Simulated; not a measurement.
Below: the electronic bands of Ge wire along [100], 37 atoms a period, H-terminated.

Method: DFT r2SCAN, plane waves, PAW; bands of a perfect wire at the PBE geometry; PAW set soft_1. Run with cutoff 500 eV, 1×1×11 k-mesh, Fermi-Dirac occupations, smearing width 0.05 eV, PAW set soft 1. The program's warnings: k point list ram cut and slots ram shed.

Electronic bands along the path, in eV, zero at the Fermi level; v1 is the highest filled band, c1 the lowest empty one:

```
  point     v4     v3     v2     v1    c1    c2    c3    c4
      Γ  -1.37  -1.20  -1.20  -1.09  1.23  1.34  1.34  1.49
halfway  -1.66  -1.38  -1.28  -1.28  1.43  1.43  1.43  1.57
      Z  -1.87  -1.87  -1.78  -1.77  1.07  1.18  1.18  1.31
```

**Question.** What does this show?

On this path the gap is indirect, 2.16 eV, with the valence top at Γ and the conduction bottom at Z. The least direct gap is 2.32 eV. The 546 valence electrons fill 273 bands exactly, which allows a gap.

Run time: 54 min on 8 threads of Arm Neoverse V1, shared host (SCF and bands, r2SCAN, Ge37H28, 65 atoms, k-mesh 1×1×11, cutoff 500 eV).

[Logs are printed without paths, hosts, clocks, repeated set-up lines and the standing remarks that a program may print on its own settings, such as how far it seeks lower states.]

[Hosts, paths, dates, database ids (printed as entryN), source tags and the programs' standing remarks are cut or masked in the printed files.]
